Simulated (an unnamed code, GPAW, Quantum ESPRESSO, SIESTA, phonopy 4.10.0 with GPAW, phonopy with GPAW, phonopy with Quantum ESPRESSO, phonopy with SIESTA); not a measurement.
# Na3SeBr (Pm-3m): zone-centre modes from displaced atoms, part 3 of 3

Is this structure of Na3SeBr (Pm-3m) stable at the zone centre, and do the programs agree?

Quantum ESPRESSO 7.5; DFT PBE, scalar-relativistic, plane waves, JTH PAW pseudopotentials (first level; the others are named where they enter).

So far, highest optical zone-centre mode (no LO-TO term) (cm⁻¹): step 5 (force constants by phonopy, Quantum ESPRESSO PBE (own cell)) 282; step 8 (force constants by phonopy, GPAW PBE (own cell)) 280; step 11 (force constants by phonopy, SIESTA PBE SZP) 282.

The structure was built from a prototype and need not be the compound's stable phase.

## Step 14: Force constants by phonopy, GPAW PBE szp(dzp)

Level of this step: DFT PBE, scalar-relativistic, numerical atomic orbitals (szp(dzp)), GPAW PAW setups (phonopy 4.10.0 with GPAW).

The input, phonons.py:

```python
import numpy as np
import phonopy

ph = phonopy.load('phonopy_disp.yaml', produce_fc=False, is_nac=False)
f = np.load('forces.npy')
ph.forces = f - f.mean(axis=1, keepdims=True)
ph.produce_force_constants()
ph.symmetrize_force_constants()
ph.run_qpoints([[0, 0, 0]])
print('THz', np.round(ph.qpoints.frequencies[0], 3))
ph.set_irreps([0, 0, 0], degeneracy_tolerance=0.05)
ph.show_irreps()
```

Command:

```sh
python phonons.py
```

The program printed:

```text
THz [-3.189 -3.189 -3.189 -2.357 -2.357 -2.357 -0.     0.     0.     2.996
  2.996  2.996  8.627  8.627  8.627]

-------------------------------
  Irreducible representations
-------------------------------
q-point: [0. 0. 0.]
Point group: m-3m
Point group at q-point: m-3m

Original rotation matrices:

     1         2         3         4         5         6
 --------  --------  --------  --------  --------  --------
  1  0  0  -1  0  0   0 -1  0   0  1  0  -1  0  0   1  0  0
  0  1  0   0 -1  0   1  0  0  -1  0  0   0 -1  0   0  1  0
  0  0  1   0  0 -1   0  0  1   0  0 -1   0  0  1   0  0 -1

     7         8         9        10        11        12
 --------  --------  --------  --------  --------  --------
[...]
13        14        15        16        17        18
 --------  --------  --------  --------  --------  --------
[...]
37        38        39        40        41        42
[...]
43        44        45        46        47        48
[...]
Transformation matrix:

 1.000  0.000  0.000
 0.000  1.000  0.000
[...]
C2        sgd       C3        S6        C4        S4
[...]
C3        S6        C2        sgd       C3        S6
[...]
C4        S4        C3        S6        C4        S4
[...]
C3        S6        C2        sgd       C3        S6
 --------  --------  --------  --------  --------  --------
[...]
C2        sgd       C3        S6        C4        S4
 --------  --------  --------  --------  --------  --------
[...]
0  0 -1   0  0  1   0  0 -1   0  0  1   0  0 -1   0  0  1
  0 -1  0   0  1  0  -1  0  0   1  0  0   0  1  0   0 -1  0

Character table:

  1 (  -3.189): T2u
    ( 3,   0.0) ( 3, 180.0) ( 1, 180.0) ( 1,   0.0) ( 1, 180.0) ( 1,   0.0)
    ( 1, 180.0) ( 1,   0.0) ( 1, 180.0) ( 1,   0.0) ( 1,   0.0) ( 1, 180.0)
    ( 1, 180.0) ( 1,   0.0) ( 1,   0.0) ( 1, 180.0) ( 0,   0.0) ( 0,   0.0)
[...]
4 (  -2.357): T1u
[...]
7 (  -0.000): T1u
[...]
10 (   2.996): T1u
[...]
13 (   8.627): T1u
[...]
( 0,   0.0) ( 0,   0.0) ( 1, 180.0) ( 1,   0.0) ( 0,   0.0) ( 0,   0.0)
    ( 1, 180.0) ( 1,   0.0) ( 0,   0.0) ( 0,   0.0) ( 1,   0.0) ( 1, 180.0)
```

Numbers from this step:

```
highest optical zone-centre mode (no LO-TO term) : 287.8 cm⁻¹
lowest optical zone-centre mode                  : -106.4 cm⁻¹
```

No LO-TO term; unit eigenvectors of the mass-weighted matrix. Modes at Γ, with each element's share of the kinetic energy (negative means imaginary):

| mode | frequency (cm⁻¹) | symmetry | Br % | Se % | Na % |
| --- | --- | --- | --- | --- | --- |
| 1 | -106.4 | T2u | 0 | 0 | 100 |
| 2 | -106.4 | T2u | 0 | 0 | 100 |
| 3 | -106.4 | T2u | 0 | 0 | 100 |
| 4 | -78.6 | T1u | 47 | 1 | 52 |
| 5 | -78.6 | T1u | 47 | 1 | 52 |
| 6 | -78.6 | T1u | 47 | 1 | 52 |
| 7 | 0.0 | T1u | 35 | 35 | 30 |
| 8 | 0.0 | T1u | 35 | 35 | 30 |
| 9 | 0.0 | T1u | 35 | 35 | 30 |
| 10 | 99.9 | T1u | 18 | 43 | 39 |
| 11 | 99.9 | T1u | 18 | 43 | 39 |
| 12 | 99.9 | T1u | 18 | 43 | 39 |
| 13 | 287.8 | T1u | 0 | 21 | 79 |
| 14 | 287.8 | T1u | 0 | 21 | 79 |
| 15 | 287.8 | T1u | 0 | 21 | 79 |

The highest optical mode goes from 282 cm⁻¹ in the first level to 288 cm⁻¹ in the same cell.

## Step 15: The two compared: Quantum ESPRESSO PBE JTH PAW 50 (own cell) and GPAW PBE szp(dzp)

Worked out from the results:

| Quantity | Value |
| --- | --- |
| root-mean-square difference | 87.1 cm⁻¹ |
| largest difference | 172.3 cm⁻¹ |

Optical modes, paired by symmetry label. Frequencies side by side, by row:

| q (reciprocal lattice) | mode | Quantum ESPRESSO PBE JTH PAW 50 (own cell) (cm⁻¹) | GPAW PBE szp(dzp) (cm⁻¹) |
| --- | --- | --- | --- |
| 0 0 0 | 1 | -54.13 | -78.64 |
| 0 0 0 | 2 | -54.13 | -78.64 |
| 0 0 0 | 3 | -54.13 | -78.64 |
| 0 0 0 | 7 | 65.92 | -106.4 |
| 0 0 0 | 8 | 65.92 | -106.4 |
| 0 0 0 | 9 | 65.92 | -106.4 |
| 0 0 0 | 10 | 96.22 | 99.94 |
| 0 0 0 | 11 | 96.22 | 99.94 |
| 0 0 0 | 12 | 96.22 | 99.94 |
| 0 0 0 | 13 | 281.7 | 287.8 |
| 0 0 0 | 14 | 281.7 | 287.8 |
| 0 0 0 | 15 | 281.7 | 287.8 |

The largest difference on the solved modes is 172.3 cm⁻¹, 61 % of the first level's highest frequency, on a mode that goes from 66 to 106i cm⁻¹.

## Step 16: The ladder

Results are set side by side.

Optical modes at the zone centre, no LO-TO term. Levels:

| level | volume (Å³/atom) | highest (cm⁻¹) | median (cm⁻¹) | lowest optical (cm⁻¹) | imaginary modes |
| --- | --- | --- | --- | --- | --- |
| Quantum ESPRESSO PBE JTH PAW 50 (own cell) | 32.92 | 281.7 | 81.1 | -54.1 | 3 |
| GPAW PBE 650 (own cell) | 32.54 | 280.2 | 16.5 | -66.2 | 6 |
| SIESTA PBE SZP | 32.92 | 282.2 | 4.3 | -105.1 | 6 |
| GPAW PBE szp(dzp) | 32.92 | 287.8 | 10.6 | -106.4 | 6 |

The highest mode spans 280.2 to 287.8 cm⁻¹ over the rows.

## Step 17: What came out

* space group after relaxation: Pm-3m
* highest and lowest optical mode, Quantum ESPRESSO PBE JTH PAW 50 (own cell): 282 and -54 cm⁻¹
* highest and lowest optical mode, GPAW PBE 650 (own cell): 280 and -66 cm⁻¹
* highest and lowest optical mode, SIESTA PBE SZP: 282 and -105 cm⁻¹
* highest and lowest optical mode, GPAW PBE szp(dzp): 288 and -106 cm⁻¹
* highest optical zone-centre mode (no LO-TO term) (first level): 281.7 cm⁻¹

With Quantum ESPRESSO PBE the optical modes of Na3SeBr at the zone centre run from 54i to 282 cm⁻¹, so the structure is a saddle point at this level. Without the LO-TO term the highest polar mode is the transverse one. In the first level's cell, SIESTA PBE SZP misses Quantum ESPRESSO PBE JTH PAW 50 by 31 %, and GPAW PBE szp(dzp), the farthest, misses it by 31 % of its highest frequency (root mean square). Each in its own relaxed cell, GPAW PBE 650 misses Quantum ESPRESSO PBE JTH PAW 50 by 21 % of its highest frequency (root mean square). Of the further levels SIESTA PBE SZP and GPAW PBE szp(dzp) stand closest, 4.1 % apart by the same measure, nearer to each other than either is to the first. Imaginary modes count as negative numbers here; near zero a small change of the force constants moves a frequency far, so these shares overstate differences in soft modes and another measure could rank the levels otherwise. The forces of GPAW PBE szp(dzp) don't sum to zero, a ripple of the grid, which takes part in the differences above. Every level has imaginary modes at the zone centre, so this structure is a saddle point. No LO-TO term was added to the displaced-cell results, so polar modes near Γ lack their splitting. These are harmonic frequencies at zero temperature: anharmonic shifts and linewidths and thermal expansion are left out. The structure is a hypothetical one, built on a prototype.

Measured cost (PBE, Na3SeBr, 5 atoms, k-mesh 4×4×4), on shared hosts:

| program | run | cutoff | basis | supercell | hardware | wall time |
| --- | --- | --- | --- | --- | --- | --- |
| unnamed code | SCF | 420 eV | – | – | 4 threads of Arm Neoverse V2 | 0.98 s |

[Host names and launcher messages were left out of these logs when they were recorded.]

[Logs are printed without paths, hosts, clocks, repeated set-up lines and the standing remarks that a program may print on its own settings, such as how far it seeks lower states.]

[Hosts, paths, dates, database ids (printed as entryN), source tags and the programs' standing remarks are cut or masked in the printed files.]
